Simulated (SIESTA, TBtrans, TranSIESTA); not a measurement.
# 5 layers of BaO(001) between Ca(100) leads (relaxed at zero bias, lead layers held): electron transport, part 4 of 5

How does 5 layers of BaO(001) between Ca(100) leads (relaxed at zero bias, lead layers held) carry current as the voltage rises? The current runs along the third cell vector; the first and last atoms are layers of the leads.

SIESTA 5.4.2, TranSIESTA 5.4.2 and TBtrans 5.4.2; PBE, numerical atomic orbitals (DZP), PseudoDojo norm-conserving files converted to PSML; Green functions with half-infinite leads (the session's first sound run).

So far, transmission at the Fermi level: step 5 (T(E) at 0 V) 0.00153. Also open channels of the lead: step 5 1.33.

## (6) The open system under bias, bias -0.3 V

This step: PBE, numerical atomic orbitals (DZP), PseudoDojo norm-conserving files converted to PSML; open system by non-equilibrium Green functions (TranSIESTA 5.4.2).

The lower lead's level is set to -0.15 eV and the upper one's to +0.15 eV. The run starts from the density of the voltage before, since a large jump in bias often fails to converge.

File DEV.fdf:

```
SystemLabel DEV
NumberOfAtoms 23
NumberOfSpecies 3
%block ChemicalSpeciesLabel
  1 20 Ca
  2 8 O
  3 56 Ba
%endblock ChemicalSpeciesLabel
LatticeConstant 1.0 Ang
%block LatticeVectors
  3.903229 0.000000 0.000000
  0.000000 3.903229 0.000000
  0.000000 0.000000 49.120000
%endblock LatticeVectors
AtomicCoordinatesFormat Ang
%block AtomicCoordinatesAndAtomicSpecies
  0.000000 0.000000 1.380000 1
  1.951615 1.951615 4.140000 1
  0.000000 0.000000 6.900000 1
  1.951615 1.951615 9.660000 1
  0.000000 0.000000 12.301279 1
  1.951615 1.951615 14.882870 1
  1.951615 1.951615 17.576883 2
  0.000000 0.000000 17.557744 3
  0.000000 0.000000 20.385061 2
  1.951615 1.951615 20.382814 3
  1.951615 1.951615 23.176978 2
  0.000001 0.000001 23.176800 3
  0.000001 0.000001 25.970241 2
  1.951615 1.951615 25.971847 3
  1.951617 1.951617 28.780698 2
  0.000001 0.000001 28.798561 3
  1.951615 1.951615 31.472328 1
  0.000000 0.000000 34.064188 1
  1.951615 1.951615 36.751453 1
  0.000000 0.000000 39.460000 1
  1.951615 1.951615 42.220000 1
  0.000000 0.000000 44.980000 1
  1.951615 1.951615 47.740000 1
%endblock AtomicCoordinatesAndAtomicSpecies
XC.Functional GGA
XC.Authors PBE
PAO.BasisSize DZP
PAO.EnergyShift 0.01 Ry
PAO.SplitNorm 0.15
Mesh.Cutoff 300 Ry
ElectronicTemperature 300 K
Spin non-polarized
MaxSCFIterations 120
SCF.MustConverge true
SCF.DM.Tolerance 0.002
SCF.H.Tolerance 0.03 eV
TS.SCF.DM.Tolerance 0.0001
TS.SCF.H.Tolerance 3.675e-04 Ry
SCF.Mixer.Method Pulay
SCF.Mixer.Weight 0.05
SCF.Mixer.History 4
WriteMullikenPop 1
%block kgrid.MonkhorstPack
  8 0 0 0.0
  0 8 0 0.0
  0 0 2 0.0
%endblock kgrid.MonkhorstPack
%block TS.Elecs
  Left
  Right
%endblock TS.Elecs
%block TS.Elec.Left
  HS ELEC.TSHS
  DM-init bulk
  chemical-potential Left
  semi-inf-direction -A3
  electrode-position 1
  bulk true
  Eta 0.0001 eV
  Out-of-core true
  tbt.Out-of-core false
%endblock TS.Elec.Left
%block TS.Elec.Right
  HS ELEC.TSHS
  DM-init bulk
  chemical-potential Right
  semi-inf-direction +A3
  electrode-position end -1
  bulk true
  Eta 0.0001 eV
  Out-of-core true
  tbt.Out-of-core false
%endblock TS.Elec.Right
%block TS.ChemPots
  Left
  Right
%endblock TS.ChemPots
%block TS.ChemPot.Left
  mu V/2
  contour.eq
    begin
      C-Left
      T-Left
    end
%endblock TS.ChemPot.Left
%block TS.Contour.C-Left
  part circle
  from -70.0 eV + V/2 to -10 kT + V/2
  points 40
  method g-legendre
%endblock TS.Contour.C-Left
%block TS.Contour.T-Left
  part tail
  from prev to inf
  points 10
  method g-fermi
%endblock TS.Contour.T-Left
%block TS.ChemPot.Right
  mu -V/2
  contour.eq
    begin
      C-Right
      T-Right
    end
%endblock TS.ChemPot.Right
%block TS.Contour.C-Right
  part circle
  from -70.0 eV - V/2 to -10 kT - V/2
  points 40
  method g-legendre
%endblock TS.Contour.C-Right
%block TS.Contour.T-Right
  part tail
  from prev to inf
  points 10
  method g-fermi
%endblock TS.Contour.T-Right
TS.Elecs.Neglect.Principal true
TS.Contours.Eq.Pole 2.5 eV
%block TS.Contours.nEq
  neq
%endblock TS.Contours.nEq
%block TS.Contour.nEq.neq
  part line
  from -|V|/2 - 5 kT to |V|/2 + 5 kT
  delta 0.02 eV
  method mid-rule
%endblock TS.Contour.nEq.neq
Diag.ParallelOverK true
SaveElectrostaticPotential true
DM.UseSaveDM true
SolutionMethod transiesta
TS.Voltage -0.3 eV
TS.SCF.dQ.Converge false
TS.Contours.nEq.Eta 0.005 eV
```

The run is started by

```console
OMP_NUM_THREADS=1 mpirun -n 8 siesta DEV.fdf > main.scf-0.3.out
```

The log of the run:

```text
[set-up: chosen lines alone; mixer, timer, moment and ruler lines and repeats of a warning are left out throughout]
                           *  WELCOME TO SIESTA  *
reinit: Reading from file DEV.fdf
reinit: System Label: DEV
Semicore shell(s) with  8 electrons included in the valence for Ca
Semicore shell(s) with  8 electrons included in the valence for Ba
# WARNING: This information might be incomplete!
siesta: System type = bulk
initatomlists: Number of atoms, orbitals, and projectors:     23   227   389
redata: Spin configuration                          = none
redata: Mesh Cutoff                                 =   300.0000 Ry
redata: Max. number of SCF Iter                     =      120
Total number of electrons:   210.000000
siesta: k-grid: Number of k-points = 77
Electrode: Left has very few k-points in the semi-infinite direction, at least 20 is recommended.
ts: Voltage                                         =   -0.3000 Volts
ts: Electronic temperature                          =  300.000000 K
ts: Solution method                                 =    BTD
ts:           >> Electrodes <<
ts: >> Left
ts:   Semi-infinite direction for electrode         = negative wrt. E3
ts:   Chemical shift                                =   -0.150000 eV
ts:   Electronic temperature                        =  300.000000 K
ts:   Bulk H, S in electrode region                 =    T
ts: >> Right
ts:   Semi-infinite direction for electrode         = positive wrt. E3
ts:   Chemical shift                                =    0.150000 eV
ts:   Electronic temperature                        =  300.000000 K
ts:   Bulk H, S in electrode region                 =    T
ts:            >> Residual contour <<
ts:    Number of poles                              =   16
ts:    Number of poles                              =   16
ts:          >> Equilibrium contour <<
ts:         >> non-Equilibrium contour <<
 Left principal cell is perfect!
 Right principal cell is perfect!
Attempting to read DM, EDM from TSDE file... Succeeded...
                     *  WELCOME TO TRANSIESTA  *
InitMesh: MESH = 48 x 48 x 512 = 1179648
InitMesh: Mesh cutoff (required, used) =   300.000   300.279 Ry
[...]
transiesta: Charge distribution, target =    210.00000
Total charge                  [Q]  :    210.01548
Device                        [D]  :    129.69572
Left                          [E1] :    39.70857
Left                 / device [C1] :     0.30762
Right                         [E2] :    39.70857
Right                / device [C2] :     0.30357
Other                         [O]  :      0.29143
Excess charge                [dQ]  :  1.54821E-02
ts-q:         D        E1        C1        E2        C2         dQ
ts-q:   129.746    39.709     0.229    39.709     0.371  0.548E-01
[...]
iscf     Eharris(eV)        E_KS(eV)     FreeEng(eV)     dDmax    Ef(eV) dHmax(eV)
ts-scf:    1   -23285.552690   -23289.535567   -23289.535567  0.111018 -3.276905 11.866970
ts-q:   145.568    39.709     0.585    39.709   -32.901 -0.170E+02
ts-scf:    2    -1135.393071   -16133.043198   -16133.043198  8.901755 -3.276905769.313761
ts-q:   129.679    39.709     0.413    39.709     0.513  0.314E+00
ts-scf:    3   -23383.232170   -23292.947104   -23292.947104  8.849585 -3.276905  9.490873
ts-q:   129.852    39.709     0.356    39.709     0.496  0.413E+00
ts-scf:    4   -23292.005852   -23292.960426   -23292.960426  0.176553 -3.276905 11.275324
ts-q:   129.761    39.709     0.299    39.709     0.469  0.237E+00
ts-scf:    5   -23290.805820   -23291.909310   -23291.909310  0.046628 -3.276905 10.350142
ts-q:   129.769    39.709     0.306    39.709     0.469  0.253E+00
ts-scf:    6   -23292.280359   -23292.100078   -23292.100078  0.009699 -3.276905 10.090595
ts-q:   129.714    39.709     0.348    39.709     0.205 -0.247E-01
ts-scf:    7   -23285.373037   -23290.325837   -23290.325837  0.124124 -3.276905  6.334231
ts-q:   129.659    39.709     0.314    39.709     0.279 -0.392E-01
ts-scf:    8   -23291.436906   -23291.074958   -23291.074958  0.059996 -3.276905  2.427972
ts-q:   129.706    39.709     0.315    39.709     0.300  0.290E-01
ts-scf:    9   -23291.834543   -23291.487035   -23291.487035  0.032129 -3.276905  0.409219
ts-q:   129.706    39.709     0.313    39.709     0.291  0.190E-01
ts-scf:   10   -23291.324678   -23291.405185   -23291.405185  0.004911 -3.276905  0.435487
ts-q:   129.705    39.709     0.309    39.709     0.290  0.114E-01
ts-scf:   11   -23291.317645   -23291.361516   -23291.361516  0.009047 -3.276905  0.318579
ts-q:   129.703    39.709     0.309    39.709     0.294  0.140E-01
[... further lines left out ...]
ts-q:   129.696    39.709     0.307    39.709     0.304  0.147E-01
ts-scf:   18   -23291.475605   -23291.469606   -23291.469606  0.000579 -3.276905  0.013935
ts-q:   129.696    39.709     0.307    39.709     0.303  0.146E-01
ts-scf:   19   -23291.467991   -23291.468796   -23291.468796  0.000106 -3.276905  0.010888
ts-q:   129.696    39.709     0.307    39.709     0.303  0.146E-01
ts-scf:   20   -23291.470044   -23291.469406   -23291.469406  0.000238 -3.276905  0.018952
ts-q:   129.695    39.709     0.307    39.709     0.304  0.150E-01
ts-scf:   21   -23291.485167   -23291.477319   -23291.477319  0.001031 -3.276905  0.007245
ts-q:   129.695    39.709     0.308    39.709     0.304  0.151E-01
ts-scf:   22   -23291.479285   -23291.478306   -23291.478306  0.000229 -3.276905  0.004811
ts-q:   129.696    39.709     0.307    39.709     0.303  0.151E-01
ts-scf:   23   -23291.476293   -23291.477301   -23291.477301  0.000365 -3.276905  0.003855
ts-q:   129.696    39.709     0.307    39.709     0.303  0.150E-01
ts-scf:   24   -23291.475836   -23291.476559   -23291.476559  0.000217 -3.276905  0.005114
ts-q:   129.696    39.709     0.307    39.709     0.303  0.151E-01
ts-scf:   25   -23291.479419   -23291.478003   -23291.478003  0.000468 -3.276905  0.005070
ts-q:   129.696    39.709     0.307    39.709     0.303  0.151E-01
ts-scf:   26   -23291.476830   -23291.477413   -23291.477413  0.000101 -3.276905  0.004334
ts-q:   129.696    39.709     0.307    39.709     0.303  0.149E-01
ts-scf:   27   -23291.474445   -23291.475913   -23291.475913  0.000291 -3.276905  0.006177
ts-q:   129.696    39.709     0.307    39.709     0.303  0.150E-01
ts-scf:   28   -23291.477516   -23291.476723   -23291.476723  0.000307 -3.276905  0.001173
ts-q:   129.696    39.709     0.307    39.709     0.303  0.150E-01
ts-scf:   29   -23291.476778   -23291.476751   -23291.476751  0.000011 -3.276905  0.001189
SCF Convergence by DM+H criterion
max |DM_out - DM_in|         :     0.0000106767
max |H_out - H_in|      (eV) :     0.0011889822
     Q(TS) - Q(dev)          :     0.0149967257
SCF cycle converged after 29 iterations
[...]
siesta: E_KS(eV) =           -19745.8423
[...]
Max    1.044450    constrained
[...]
Max    0.967638    constrained
[...]
transiesta: Charge distribution, target =    210.00000
Total charge                  [Q]  :    210.01500
Device                        [D]  :    129.69584
Left                          [E1] :    39.70857
Left                 / device [C1] :     0.30736
Right                         [E2] :    39.70857
Right                / device [C2] :     0.30322
Other                         [O]  :      0.29143
Excess charge                [dQ]  :  1.49967E-02
[...]
siesta: Final energy (eV):
siesta:  Band Struct. =   -4787.148298
siesta:       Kinetic =    7004.638646
siesta:       Hartree =   15426.443087
siesta:         Edftu =       0.000000
siesta:       Eso     =       0.000000
siesta:    Ext. field =       0.000000
siesta:         Exch. =   -3764.405931
siesta:         Corr. =    -288.274845
siesta:     Bulk bias =       0.000000
siesta:   Exch.-corr. =   -4052.680776
siesta:  Ion-electron =  -38869.521789
siesta:       Ion-ion =     745.278514
siesta:       Ekinion =       0.000000
siesta: D3 dispersion =       0.000000
siesta:         Total =  -19745.842318
ts:         E-dN  =       2.552320
ts:     Band Stru =   -2624.115886
ts:       Kinetic =    4183.776235
ts:      Ion-elec =  -39594.293811
ts:         Total =  -23291.476751
siesta:         Fermi =      -3.276905
siesta: Atomic forces (eV/Ang):
siesta:      1    0.000001    0.000001    0.002030
siesta:      2   -0.000001   -0.000001    0.002923
siesta:      3    0.000012   -0.000018   -0.183980
siesta:      4   -0.000011    0.000040    1.044450
siesta:      5   -0.000070    0.000296   -0.967638
siesta:      6    0.000064   -0.000367   -0.040301
siesta:      7    0.000006    0.000053   -0.068107
siesta:      8   -0.000008    0.000013   -0.021156
siesta:      9   -0.000003    0.000020   -0.066035
siesta:     10   -0.000011    0.000025    0.021087
siesta:     11    0.000000    0.000012   -0.039886
siesta:     12    0.000009   -0.000028    0.041741
siesta:     13   -0.000001   -0.000018   -0.019431
siesta:     14    0.000015    0.000011    0.057334
siesta:     15   -0.000007   -0.000002   -0.004622
siesta:     16    0.000006   -0.000018    0.074344
siesta:     17    0.000004   -0.000008    0.059748
siesta:     18   -0.000234    0.000318    0.039669
siesta:     19    0.000229   -0.000316    0.517885
siesta:     20    0.000013   -0.000014   -0.537706
siesta:     21   -0.000005    0.000009    0.093531
siesta:     22    0.000001    0.000001   -0.000041
siesta:     23   -0.000001   -0.000001   -0.001311
siesta: ----------------------------------------
siesta:    Tot    0.000007    0.000007    0.004531
[...]
WARNING: BASIS_ENTHALPY and BASIS_HARRIS_ENTHALPY files are deprecated. They will be removed in future releases.
[...]
Mulliken Atomic Populations:
Atom #   charge [q] valence [e]  Species
     1    -0.000000   10.000000  Ca
     2    -0.000000   10.000000  Ca
     3     0.003591    9.996409  Ca
     4    -0.011556   10.011556  Ca
     5     0.128594    9.871406  Ca
     6    -0.305995   10.305995  Ca
     7    -0.934501    6.934501  O
     8     1.116801    8.883199  Ba
     9    -1.031826    7.031826  O
    10     1.033118    8.966882  Ba
    11    -1.035741    7.035741  O
    12     1.025005    8.974995  Ba
    13    -1.031223    7.031223  O
    14     1.031922    8.968078  Ba
    15    -0.935021    6.935021  O
    16     1.118183    8.881817  Ba
    17    -0.292706   10.292706  Ca
    18     0.081223    9.918777  Ca
    19     0.031033    9.968967  Ca
    20    -0.007402   10.007402  Ca
    21     0.001504    9.998496  Ca
    22    -0.000000   10.000000  Ca
    23     0.000000   10.000000  Ca
--------------------
 Total    -0.014997
[...]
Job completed
Job completed
```

The job ended after 3.3 min (8 MPI ranks of Arm Neoverse N1, shared host; peak memory 1.9 GiB).

Numbers from this step:

| Item | Value |
| --- | --- |
| excess charge of the open region | 0.015 e |

Electrostatic, planar mean. The potential energy less that at 0 V, bias -0.3 V by z:

```csv
z (Å),"potential energy less that at 0 V, bias -0.3 V (eV)"
0,-0.150
2,-0.150
4,-0.151
6,-0.152
8,-0.152
10,-0.150
12,-0.149
14,-0.148
16,-0.136
18,-0.0921
20,-0.0340
22,0.0117
24,0.0474
26,0.0871
28,0.123
30,0.143
32,0.150
34,0.150
36,0.150
38,0.149
40,0.150
42,0.150
44,0.151
46,0.151
48,0.151
```

The open region is not held to a fixed charge; it ends 0.015 electron over neutrality, which is small. Between means over 1.5 Å inside either lead (below z = 14.9 and above 34.1 Å) the potential energy changes by 99.7 % of the bias.

## (7) Transmission and current under bias, bias -0.3 V

This step: PBE, numerical atomic orbitals (DZP), PseudoDojo norm-conserving files converted to PSML; open system by non-equilibrium Green functions (TBtrans 5.4.2).

The transmission is formed anew from the Hamiltonian under bias, and the current is its integral weighted by the difference of the leads' Fermi functions.

File TBT.fdf:

```
TS.Voltage -0.3 eV
%block TBT.k
  14 0 0 0.0
  0 14 0 0.0
  0 0 1 0.0
%endblock TBT.k
%block TBT.Contour.line
  from -1.02 eV to 1.02 eV
  delta 0.04 eV
  method mid-rule
%endblock TBT.Contour.line
TBT.T.Bulk true
TBT.DOS.Gf true
TBT.T.Eig 0
TBT.Elecs.Eta 0.0001 eV
%include DEV.fdf
```

The run is started by

```console
OMP_NUM_THREADS=1 mpirun -n 8 tbtrans TBT.fdf > main.tbt-0.3.out
```

The log of the run:

```text
[set-up: chosen lines alone; mixer, timer, moment and ruler lines and repeats of a warning are left out throughout]
                           *  WELCOME TO TBtrans  *
reinit: Reading from file TBT.fdf
reinit: System Label: DEV
tbt: Number of transport k-points = 100
tbt: Electronic temperature (reference)             =  300.0000 K
tbt: Voltage                                        =   -0.3000 Volts
tbt:           >> Electrodes <<
tbt: >> Left
tbt:   Chemical shift                               =   -0.150000 eV
tbt:   Electronic temperature                       =  300.000000 K
tbt:   Electrode self-energy imaginary Eta          =  0.1000E-03 eV
tbt: >> Right
tbt:   Chemical shift                               =    0.150000 eV
tbt:   Electronic temperature                       =  300.000000 K
tbt:   Electrode self-energy imaginary Eta          =  0.1000E-03 eV
ts:              >> TBtrans contour <<
 Left principal cell is perfect!
 Right principal cell is perfect!
Region (15): [A]-device
  [ 5 -- 19 ]
  [ 1 -- 4 ]
  [ 20 -- 23 ]
  [ 16 -- 19 ]
Region (3): [TRI] device region
tbt: [memory] sum of electrode and sparse: 2.257 MB
tbt: Estimated file size of DEV.TBT.nc: 4.482 MB
[...]
Currents (ensure entire Fermi function window):
Left -> Right, V [V] / I [A]: -.300000     V / -.819072E-08 A
Left -> Right, V [V] / P [W]: -.300000     V / -.952458E-09 W
```

Wall time 12 s (8 MPI ranks); peak memory 0.3 GiB.

Numbers from this step:

```yaml
transmission_at_the_fermi_level: 8.38e-4
current: -1.64e-8 A, both spins
```

One spin; bias -0.3 V. Transmission against energy, zero at the mean Fermi level:

energy (eV), log10 transmission and a bar from the least value:
```
   -1.000       -3.4 ######
   -0.920       -3.4 ######
   -0.800       -3.4 ######
   -0.720       -3.4 ######
   -0.600       -3.3 ######
   -0.520       -3.3 ######
   -0.440       -3.3 #######
   -0.320       -3.2 ########
   -0.240       -3.1 ########
   -0.160       -3.1 #########
   -0.040       -3.0 ###########
    0.000       -3.1 #########
    0.040       -3.3 ######
    0.160       -3.6 ###
    0.240       -3.8 #
    0.320       -3.4 #####
    0.440       -2.7 ##############
    0.520       -3.9 
    0.600       -3.2 ########
    0.720       -1.8 ########################
    0.800       -1.5 ############################
    0.920       -1.4 #############################
    1.000       -1.3 ##############################
```

The current is -16.4 nA for both spins, so I/V is 7.0e-4 G0. TBtrans prints one spin, half of that. By hand: Landauer's sum over the window from -0.15 to 0.15 eV: T at five even points is 8.7e-4, 0.00102, 8.4e-4, 3.8e-4, 2.8e-4, Simpson's rule gives a mean of 7.0e-4, and I ≈ 77.48 µS × 7.0e-4 × -0.3 V = -16.3 nA, with sharp Fermi edges.

## (8) The open system under bias, bias -0.6 V

This step: PBE, numerical atomic orbitals (DZP), PseudoDojo norm-conserving files converted to PSML; open system by non-equilibrium Green functions (TranSIESTA 5.4.2).

The bias moves on to -0.6 V from the last converged density.

Edit DEV.fdf of step 6 so:

```diff
@@ -148,3 +148,3 @@
 SolutionMethod transiesta
-TS.Voltage -0.3 eV
+TS.Voltage -0.6 eV
 TS.SCF.dQ.Converge false
```

The run is started by

```console
OMP_NUM_THREADS=1 mpirun -n 8 siesta DEV.fdf > main.scf-0.6.out
```

The log of the run:

```text
[...]
initatomlists: Number of atoms, orbitals, and projectors:     23   227   389
siesta: k-grid: Number of k-points = 77
ts: Voltage                                         =   -0.6000 Volts
Attempting to read DM, EDM from TSDE file... Succeeded...
InitMesh: MESH = 48 x 48 x 512 = 1179648
[...]
iscf     Eharris(eV)        E_KS(eV)     FreeEng(eV)     dDmax    Ef(eV) dHmax(eV)
[...]
ts-scf:   32   -23291.460879   -23291.463094   -23291.463094  0.000268 -3.276905  0.003065
ts-q:   129.690    39.709     0.313    39.709     0.303  0.150E-01
[...]
ts-scf:   34   -23291.463174   -23291.463830   -23291.463830  0.000130 -3.276905  0.001625
ts-q:   129.690    39.709     0.313    39.709     0.303  0.150E-01
ts-scf:   35   -23291.464610   -23291.464216   -23291.464216  0.000073 -3.276905  0.004390
[...]
SCF Convergence by DM+H criterion
max |DM_out - DM_in|         :     0.0000730606
max |H_out - H_in|      (eV) :     0.0043896034
     Q(TS) - Q(dev)          :     0.0150379530
SCF cycle converged after 35 iterations
Total charge                  [Q]  :    210.01504
Excess charge                [dQ]  :  1.50380E-02
siesta:         Total =  -19745.829783
siesta:         Fermi =      -3.276905
Job completed
```

Run time: 4.3 min. Hardware: 8 MPI ranks; peak memory 1.9 GiB.

Electrostatic, planar mean. Potential energy less that at 0 V, bias -0.6 V against z:

```csv
z (Å),"potential energy less that at 0 V, bias -0.6 V (eV)"
0,-0.300
2,-0.300
4,-0.300
6,-0.300
8,-0.300
10,-0.292
12,-0.291
14,-0.259
16,-0.261
18,-0.172
20,-0.0531
22,0.0342
24,0.103
26,0.177
28,0.246
30,0.286
32,0.299
34,0.298
36,0.298
38,0.297
40,0.299
42,0.299
44,0.300
46,0.301
48,0.301
```

The open region is not held to a fixed charge; it ends 0.015 electron over neutrality, which is small. Between means over 1.5 Å inside either lead (below z = 14.9 and above 34.1 Å) the potential energy changes by 93.7 % of the bias.

[end of part 4 of 5]

[Logs are printed without paths, hosts, clocks, repeated set-up lines and the standing remarks that a program may print on its own settings, such as how far it seeks lower states.]

[Hosts, paths, dates, database ids (printed as entryN), source tags and the programs' standing remarks are cut or masked in the printed files.]

[The hand estimate by Mott's formula is printed only where it lies within 25 % of the full integral.]
